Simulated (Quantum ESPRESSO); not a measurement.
# NiS2 (Vaesite): which magnetic order is lowest

A self-consistent run ends on one state, which hangs on the start. Several orders of NiS2 (Vaesite) are started in Quantum ESPRESSO and their energies compared.

Main program and level: Quantum ESPRESSO 7.5; LDA; plane waves with GBRV 1.5 LDA potentials, no spin-orbit coupling.

## Step 1: The starting structure

The structure is cubic, space group Pa-3 (No. 205). The conventional cell has a = 5.687 Å, b = 5.687 Å, c = 5.687 Å, α = 90.00°, β = 90.00°, γ = 90.00°. Ni has 6 S at 2.40 Å nearest. Nearest to S lie 1 S at 2.06 Å and 3 Ni at 2.40 Å. Farther neighbours and most contacts between anions are not listed.

As a file:

```cif
data_structure
_symmetry_space_group_name_H-M 'Pa-3'
_symmetry_Int_Tables_number 205
_cell_length_a 5.6873
_cell_length_b 5.6873
_cell_length_c 5.6873
_cell_angle_alpha 90.000
_cell_angle_beta 90.000
_cell_angle_gamma 90.000
_cell_volume 183.96
loop_
_atom_site_label
_atom_site_type_symbol
_atom_site_symmetry_multiplicity
_atom_site_Wyckoff_symbol
_atom_site_fract_x
_atom_site_fract_y
_atom_site_fract_z
_atom_site_occupancy
Ni1 Ni 4 a 0.00000 0.00000 0.00000 1
S1 S 8 c 0.39550 0.39550 0.39550 1
```

The cell comes from the Crystallography Open Database.

## Step 2: Run 1 (ferro ++++)

The signs are those of the starting moments on the seeded atoms, the atoms that are given a moment.

The input, pw.in:

```
&CONTROL
  calculation = 'scf'
  prefix = 'pwscf'
  outdir = './tmp'
  pseudo_dir = './pseudo'
  disk_io = 'nowf'
/
&SYSTEM
  ibrav = 0
  nat = 12
  ntyp = 2
  ecutwfc = 40
  ecutrho = 280
  nbnd = 80
  occupations = 'smearing'
  smearing = 'fd'
  degauss = 0.00367493
  nspin = 2
  starting_magnetization(1) = 0.1111
  starting_magnetization(2) = 0
/
&ELECTRONS
  conv_thr = 2.4d-08
  electron_maxstep = 150
  mixing_beta = 0.3
/
ATOMIC_SPECIES
Ni     58.6934 ni_lda_v1.4.uspp.F.UPF
S      32.0600 s_lda_v1.4.uspp.F.UPF
CELL_PARAMETERS angstrom
   5.6873000000    0.0000000000    0.0000000000
   0.0000000000    5.6873000000    0.0000000000
   0.0000000000    0.0000000000    5.6873000000
ATOMIC_POSITIONS crystal
Ni      0.0000000000    0.0000000000    0.0000000000
Ni      0.5000000000    0.0000000000    0.5000000000
Ni      0.5000000000    0.5000000000    0.0000000000
Ni      0.0000000000    0.5000000000    0.5000000000
S       0.3955000000    0.3955000000    0.3955000000
S       0.1045000000    0.6045000000    0.8955000000
S       0.8955000000    0.1045000000    0.6045000000
S       0.6045000000    0.8955000000    0.1045000000
S       0.6045000000    0.6045000000    0.6045000000
S       0.8955000000    0.3955000000    0.1045000000
S       0.1045000000    0.8955000000    0.3955000000
S       0.3955000000    0.1045000000    0.8955000000
K_POINTS automatic
4 4 4 0 0 0
```

Started as:

```sh
$ OMP_NUM_THREADS=1 mpirun -n 4 pw.x -nk 4 -in pw.in > pw.out
```

What it wrote:

```text
Program PWSCF v.7.5 starts

     Message from routine setup:
     using ibrav=0 with symmetry is DISCOURAGED, use correct ibrav instead

     K-points division:     npool     =       4
     Subspace diagonalization in iterative solution of the eigenvalue problem:

     G-vector sticks info
     --------------------
     sticks:   dense  smooth     PW     G-vecs:    dense   smooth      PW
     Sum        2569    1481    429                98289    42499    6667

     Using Slab Decomposition

     bravais-lattice index     =            0
     lattice parameter (alat)  =      10.7474  a.u.
     unit-cell volume          =    1241.4094 (a.u.)^3
     number of atoms/cell      =           12
     number of atomic types    =            2
     number of electrons       =       120.00
     number of Kohn-Sham states=           80
     kinetic-energy cutoff     =      40.0000  Ry
     charge density cutoff     =     280.0000  Ry
     scf convergence threshold =      2.4E-08
     mixing beta               =       0.3000
     number of iterations used =            8  plain     mixing
     Exchange-correlation=  SLA  PZ   NOGX NOGC
                           (   1   1   0   0   0   0   0)

     celldm(1)=  10.747439  celldm(2)=   0.000000  celldm(3)=   0.000000
     celldm(4)=   0.000000  celldm(5)=   0.000000  celldm(6)=   0.000000

     crystal axes: (cart. coord. in units of alat)
               a(1) = (   1.000000   0.000000   0.000000 )
               a(2) = (   0.000000   1.000000   0.000000 )
               a(3) = (   0.000000   0.000000   1.000000 )

     reciprocal axes: (cart. coord. in units 2 pi/alat)
               b(1) = (  1.000000  0.000000  0.000000 )
               b(2) = (  0.000000  1.000000  0.000000 )
               b(3) = (  0.000000  0.000000  1.000000 )

     PseudoPot. # 1 for Ni read from file:
     ni_lda_v1.4.uspp.F.UPF
     Pseudo is Ultrasoft + core correction, Zval = 18.0
     Generated by new atomic code, or converted to UPF format
     Using radial grid of  865 points,  6 beta functions with:
                l(1) =   0
                l(2) =   0
                l(3) =   1
                l(4) =   1
                l(5) =   2
                l(6) =   2
     Q(r) pseudized with 10 coefficients,  rinner =    0.980   0.980   0.980
                                                       0.980   0.980

     PseudoPot. # 2 for S  read from file:
     s_lda_v1.4.uspp.F.UPF
     Pseudo is Ultrasoft + core correction, Zval =  6.0
     Generated by new atomic code, or converted to UPF format
     Using radial grid of  907 points,  6 beta functions with:
                l(1) =   0
                l(2) =   0
                l(3) =   1
                l(4) =   1
                l(5) =   2
                l(6) =   2
     Q(r) pseudized with  8 coefficients,  rinner =    1.300   1.300   1.300
                                                       1.300   1.300

     atomic species   valence    mass     pseudopotential
     Ni               18.00    58.69340     Ni( 1.00)
     S                 6.00    32.06000     S ( 1.00)

     Starting magnetic structure
     atomic species   magnetization
     Ni              0.111
     S               0.000

     24 Sym. Ops., with inversion, found (18 have fractional translation)

   Cartesian axes

     site n.     atom                  positions (alat units)
         1        Ni     tau(   1) = (   0.0000000   0.0000000   0.0000000  )
         2        Ni     tau(   2) = (   0.5000000   0.0000000   0.5000000  )
         3        Ni     tau(   3) = (   0.5000000   0.5000000   0.0000000  )
         4        Ni     tau(   4) = (   0.0000000   0.5000000   0.5000000  )
         5        S      tau(   5) = (   0.3955000   0.3955000   0.3955000  )
         6        S      tau(   6) = (   0.1045000   0.6045000   0.8955000  )
         7        S      tau(   7) = (   0.8955000   0.1045000   0.6045000  )
         8        S      tau(   8) = (   0.6045000   0.8955000   0.1045000  )
         9        S      tau(   9) = (   0.6045000   0.6045000   0.6045000  )
        10        S      tau(  10) = (   0.8955000   0.3955000   0.1045000  )
        11        S      tau(  11) = (   0.1045000   0.8955000   0.3955000  )
        12        S      tau(  12) = (   0.3955000   0.1045000   0.8955000  )

     number of k points=    11  Fermi-Dirac smearing, width (Ry)=  0.0037
                       cart. coord. in units 2pi/alat
        k(    1) = (   0.0000000   0.0000000   0.0000000), wk =   0.0156250
        k(    2) = (   0.0000000   0.0000000   0.2500000), wk =   0.0937500
        k(    3) = (   0.0000000   0.0000000  -0.5000000), wk =   0.0468750
        k(    4) = (   0.0000000   0.2500000   0.2500000), wk =   0.1875000
        k(    5) = (   0.0000000   0.2500000  -0.5000000), wk =   0.0937500
        [... 6 further k-points ...]

     Dense  grid:    98289 G-vectors     FFT dimensions: (  60,  60,  60)

     Smooth grid:    42499 G-vectors     FFT dimensions: (  48,  48,  48)

     Check: negative core charge=   -0.000007
     Generating pointlists ...
     new r_m :   0.1742 (alat units)  1.8718 (a.u.) for type    1
     new r_m :   0.1493 (alat units)  1.6049 (a.u.) for type    2

     Initial potential from superposition of free atoms

     starting charge     111.9997, renormalised to     120.0000
     Starting wfcs are   84 randomized atomic wfcs

     Self-consistent Calculation

     iteration #  1     ecut=    40.00 Ry     beta= 0.30
     Davidson diagonalization with overlap
     ethr =  1.00E-02,  avg # of iterations =  5.8

     total energy              =   -1499.13424032 Ry
     estimated scf accuracy    <     182.68528987 Ry

     total magnetization       =     0.94 Bohr mag/cell
     absolute magnetization    =     1.28 Bohr mag/cell

     iteration #  2     ecut=    40.00 Ry     beta= 0.30
     Davidson diagonalization with overlap
     ethr =  1.00E-02,  avg # of iterations =  3.5

     total energy              =   -1566.94817282 Ry
     estimated scf accuracy    <      89.24348820 Ry

     total magnetization       =     0.21 Bohr mag/cell
     absolute magnetization    =     0.36 Bohr mag/cell

     iteration #  3     ecut=    40.00 Ry     beta= 0.30
     Davidson diagonalization with overlap
     ethr =  1.00E-02,  avg # of iterations =  2.0

     total energy              =   -1562.11742564 Ry
     estimated scf accuracy    <      24.81909922 Ry

     total magnetization       =     0.36 Bohr mag/cell
     absolute magnetization    =     0.51 Bohr mag/cell

     [... further iterations left out ...]

     iteration # 21     ecut=    40.00 Ry     beta= 0.30
     Davidson diagonalization with overlap
     ethr =  8.95E-10,  avg # of iterations =  3.2

     total energy              =   -1565.79993835 Ry
     estimated scf accuracy    <       0.00000045 Ry

     total magnetization       =     0.15 Bohr mag/cell
     absolute magnetization    =     0.15 Bohr mag/cell

     iteration # 22     ecut=    40.00 Ry     beta= 0.30
     Davidson diagonalization with overlap
     ethr =  3.76E-10,  avg # of iterations =  2.9

     total energy              =   -1565.79991275 Ry
     estimated scf accuracy    <       0.00000046 Ry

     total magnetization       =     0.13 Bohr mag/cell
     absolute magnetization    =     0.13 Bohr mag/cell

     iteration # 23     ecut=    40.00 Ry     beta= 0.30
     Davidson diagonalization with overlap
     ethr =  3.76E-10,  avg # of iterations =  6.1

     total energy              =   -1565.79994019 Ry
     estimated scf accuracy    <       0.00000020 Ry

     total magnetization       =     0.04 Bohr mag/cell
     absolute magnetization    =     0.04 Bohr mag/cell

     iteration # 24     ecut=    40.00 Ry     beta= 0.30
     Davidson diagonalization with overlap
     ethr =  1.68E-10,  avg # of iterations =  2.6

     Magnetic moment per site  (integrated on atomic sphere of radius R)
     atom   1 (R=0.174)  charge= 16.4529  magn=  0.0040
     atom   2 (R=0.174)  charge= 16.4529  magn=  0.0040
     atom   3 (R=0.174)  charge= 16.4529  magn=  0.0040
     atom   4 (R=0.174)  charge= 16.4529  magn=  0.0040
     atom   5 (R=0.149)  charge=  3.0376  magn=  0.0005
     atom   6 (R=0.149)  charge=  3.0376  magn=  0.0005
     atom   7 (R=0.149)  charge=  3.0376  magn=  0.0005
     atom   8 (R=0.149)  charge=  3.0376  magn=  0.0005
     atom   9 (R=0.149)  charge=  3.0376  magn=  0.0005
     atom  10 (R=0.149)  charge=  3.0376  magn=  0.0005
     atom  11 (R=0.149)  charge=  3.0376  magn=  0.0005
     atom  12 (R=0.149)  charge=  3.0376  magn=  0.0005

     End of self-consistent calculation

     [... lines left out ...]
     the Fermi energy is    10.4478 ev

!    total energy              =   -1565.79994121 Ry
     estimated scf accuracy    <          6.3E-09 Ry
     smearing contrib. (-TS)   =      -0.00723385 Ry
     internal energy E=F+TS    =   -1565.79270737 Ry

     The total energy is F=E-TS. E is the sum of the following terms:
     one-electron contribution =   -1142.82370241 Ry
     hartree contribution      =     627.59617592 Ry
     xc contribution           =    -207.53252093 Ry
     ewald contribution        =    -843.03265995 Ry

     total magnetization       =     0.02 Bohr mag/cell
     absolute magnetization    =     0.02 Bohr mag/cell

     convergence has been achieved in  24 iterations

=------------------------------------------------------------------------------=
   JOB DONE.
=------------------------------------------------------------------------------=
```

The job ended after 3.2 min (4 MPI ranks of Arm Neoverse V1, shared host; peak memory 0.92 GiB; 13 min of CPU time).

Spin moment in the atom's sphere by atom:

```
atom  spin moment in the atom's sphere (μB)
 Ni1                                 0.0040
 Ni2                                 0.0040
 Ni3                                 0.0040
 Ni4                                 0.0040
  S5                                 0.0005
  S6                                 0.0005
  S7                                 0.0005
  S8                                 0.0005
  S9                                 0.0005
 S10                                 0.0005
 S11                                 0.0005
 S12                                 0.0005
```

Numbers from this step:

| Property | Result |
| --- | --- |
| smearing term TS | 0.09842 eV |
| magnetization | 0.022 μB |
| absolute magnetization | 0.022 μB |
| final state | non-magnetic |

Spin density in the ac plane at fractional y = 0.000, with atoms of Ni within 0.2 Å of it.

Values in units of 1e-2 e/Å³, 16 rows by 16 columns, each cell a mean:
```
0.8 0.3 0.0 0.0 0.0 0.0 0.0 0.0 0.0 0.0 0.0 0.0 0.0 0.0 0.0 0.4
0.1 0.0 0.0 0.0 0.0 0.0 0.0 0.0 0.0 0.0 0.0 0.0 0.0 0.0 0.0 0.1
0.0 0.0 0.0 0.0 0.0 0.0 0.0 0.0 0.0 0.0 0.0 0.0 0.0 0.0 0.0 0.0
0.0 0.0 0.0 0.0 0.0 0.0 0.0 0.0 0.0 0.0 0.0 0.0 0.0 0.0 0.0 0.0
0.0 0.0 0.0 0.0 0.0 0.0 0.0 0.0 0.0 0.0 0.0 0.0 0.0 0.0 0.0 0.0
0.0 0.0 0.0 0.0 0.0 0.0 0.0 0.0 0.0 0.0 0.0 0.0 0.0 0.0 0.0 0.0
0.0 0.0 0.0 0.0 0.0 0.0 0.0 0.3 0.4 0.1 0.0 0.0 0.0 0.0 0.0 0.0
0.0 0.0 0.0 0.0 0.0 0.0 0.1 0.8 1.2 0.5 0.1 0.0 0.0 0.0 0.0 0.0
0.0 0.0 0.0 0.0 0.0 0.0 0.1 0.5 0.8 0.2 0.0 0.0 0.0 0.0 0.0 0.0
0.0 0.0 0.0 0.0 0.0 0.0 0.0 0.0 0.2 0.0 0.0 0.0 0.0 0.0 0.0 0.0
0.0 0.0 0.0 0.0 0.0 0.0 0.0 0.0 0.0 0.0 0.0 0.0 0.0 0.0 0.0 0.0
0.0 0.0 0.0 0.0 0.0 0.0 0.0 0.0 0.0 0.0 0.0 0.0 0.0 0.0 0.0 0.0
0.0 0.0 0.0 0.0 0.0 0.0 0.0 0.0 0.0 0.0 0.0 0.0 0.0 0.0 0.0 0.0
0.1 0.0 0.0 0.0 0.0 0.0 0.0 0.0 0.0 0.0 0.0 0.0 0.0 0.0 0.0 0.0
0.5 0.1 0.0 0.0 0.0 0.0 0.0 0.0 0.0 0.0 0.0 0.0 0.0 0.0 0.0 0.2
1.2 0.4 0.0 0.0 0.0 0.0 0.0 0.0 0.0 0.0 0.0 0.0 0.0 0.0 0.2 0.8
```
Columns run along a (5.7 Å), rows up along c (5.7 Å). Atoms in or near the plane, at fractional coordinates: Ni at (0.00, 0.00), Ni at (0.50, 0.50).

Valence density in the ac plane at fractional y = 0.000, with atoms of Ni within 0.2 Å of it. It is the smooth field of the valence electrons, not physical close to the nuclei.

Values in e/Å³, 16 rows by 16 columns, each cell a mean:
```
28  8  1  0  1  1  1  1  1  1  0  0  0  0  3 18
 4  1  0  0  1  1  1  1  1  0  0  0  0  0  1  2
 0  0  0  0  0  1  1  1  1  0  0  0  0  0  0  0
 0  0  0  0  0  0  1  1  0  0  0  0  0  0  0  0
 0  0  0  0  0  0  0  0  0  0  0  0  0  1  1  1
 1  0  0  0  0  0  0  1  1  1  0  0  1  1  1  1
 1  0  0  0  0  0  1  8 13  4  1  0  1  1  1  1
 1  1  1  0  0  0  4 28 38 13  1  0  0  1  1  1
 1  1  1  1  0  0  2 18 27  8  1  0  0  0  1  1
 1  1  1  1  0  0  1  3  4  1  0  0  0  0  0  1
 1  1  1  1  0  0  0  0  1  0  0  0  0  0  0  0
 0  1  1  0  0  0  0  0  0  0  0  0  0  0  0  0
 0  0  0  0  0  0  0  0  1  1  1  1  0  0  0  0
 1  1  0  0  0  0  0  0  1  1  1  1  0  0  0  1
13  4  1  0  0  0  0  1  1  1  1  1  0  0  1  8
38 13  1  0  0  1  1  1  1  1  1  1  0  1  4 27
```
Columns run along a (5.7 Å), rows up along c (5.7 Å). Atoms in or near the plane, at fractional coordinates: Ni at (0.00, 0.00), Ni at (0.50, 0.50).

[end of part 1 of 2]

[Logs and program files are shortened in this print: banners, set-up blocks, solver, clock and traceback lines can be left out without a mark of their own.]

[Logs are printed without paths, hosts, clocks, repeated set-up lines and the standing remarks that a program may print on its own settings, such as how far it seeks lower states.]

[Hosts, paths, dates, database ids (printed as entryN), source tags and the programs' standing remarks are cut or masked in the printed files.]

[Where a cell is said to come from a database of computed structures, the database is the Materials Project.]
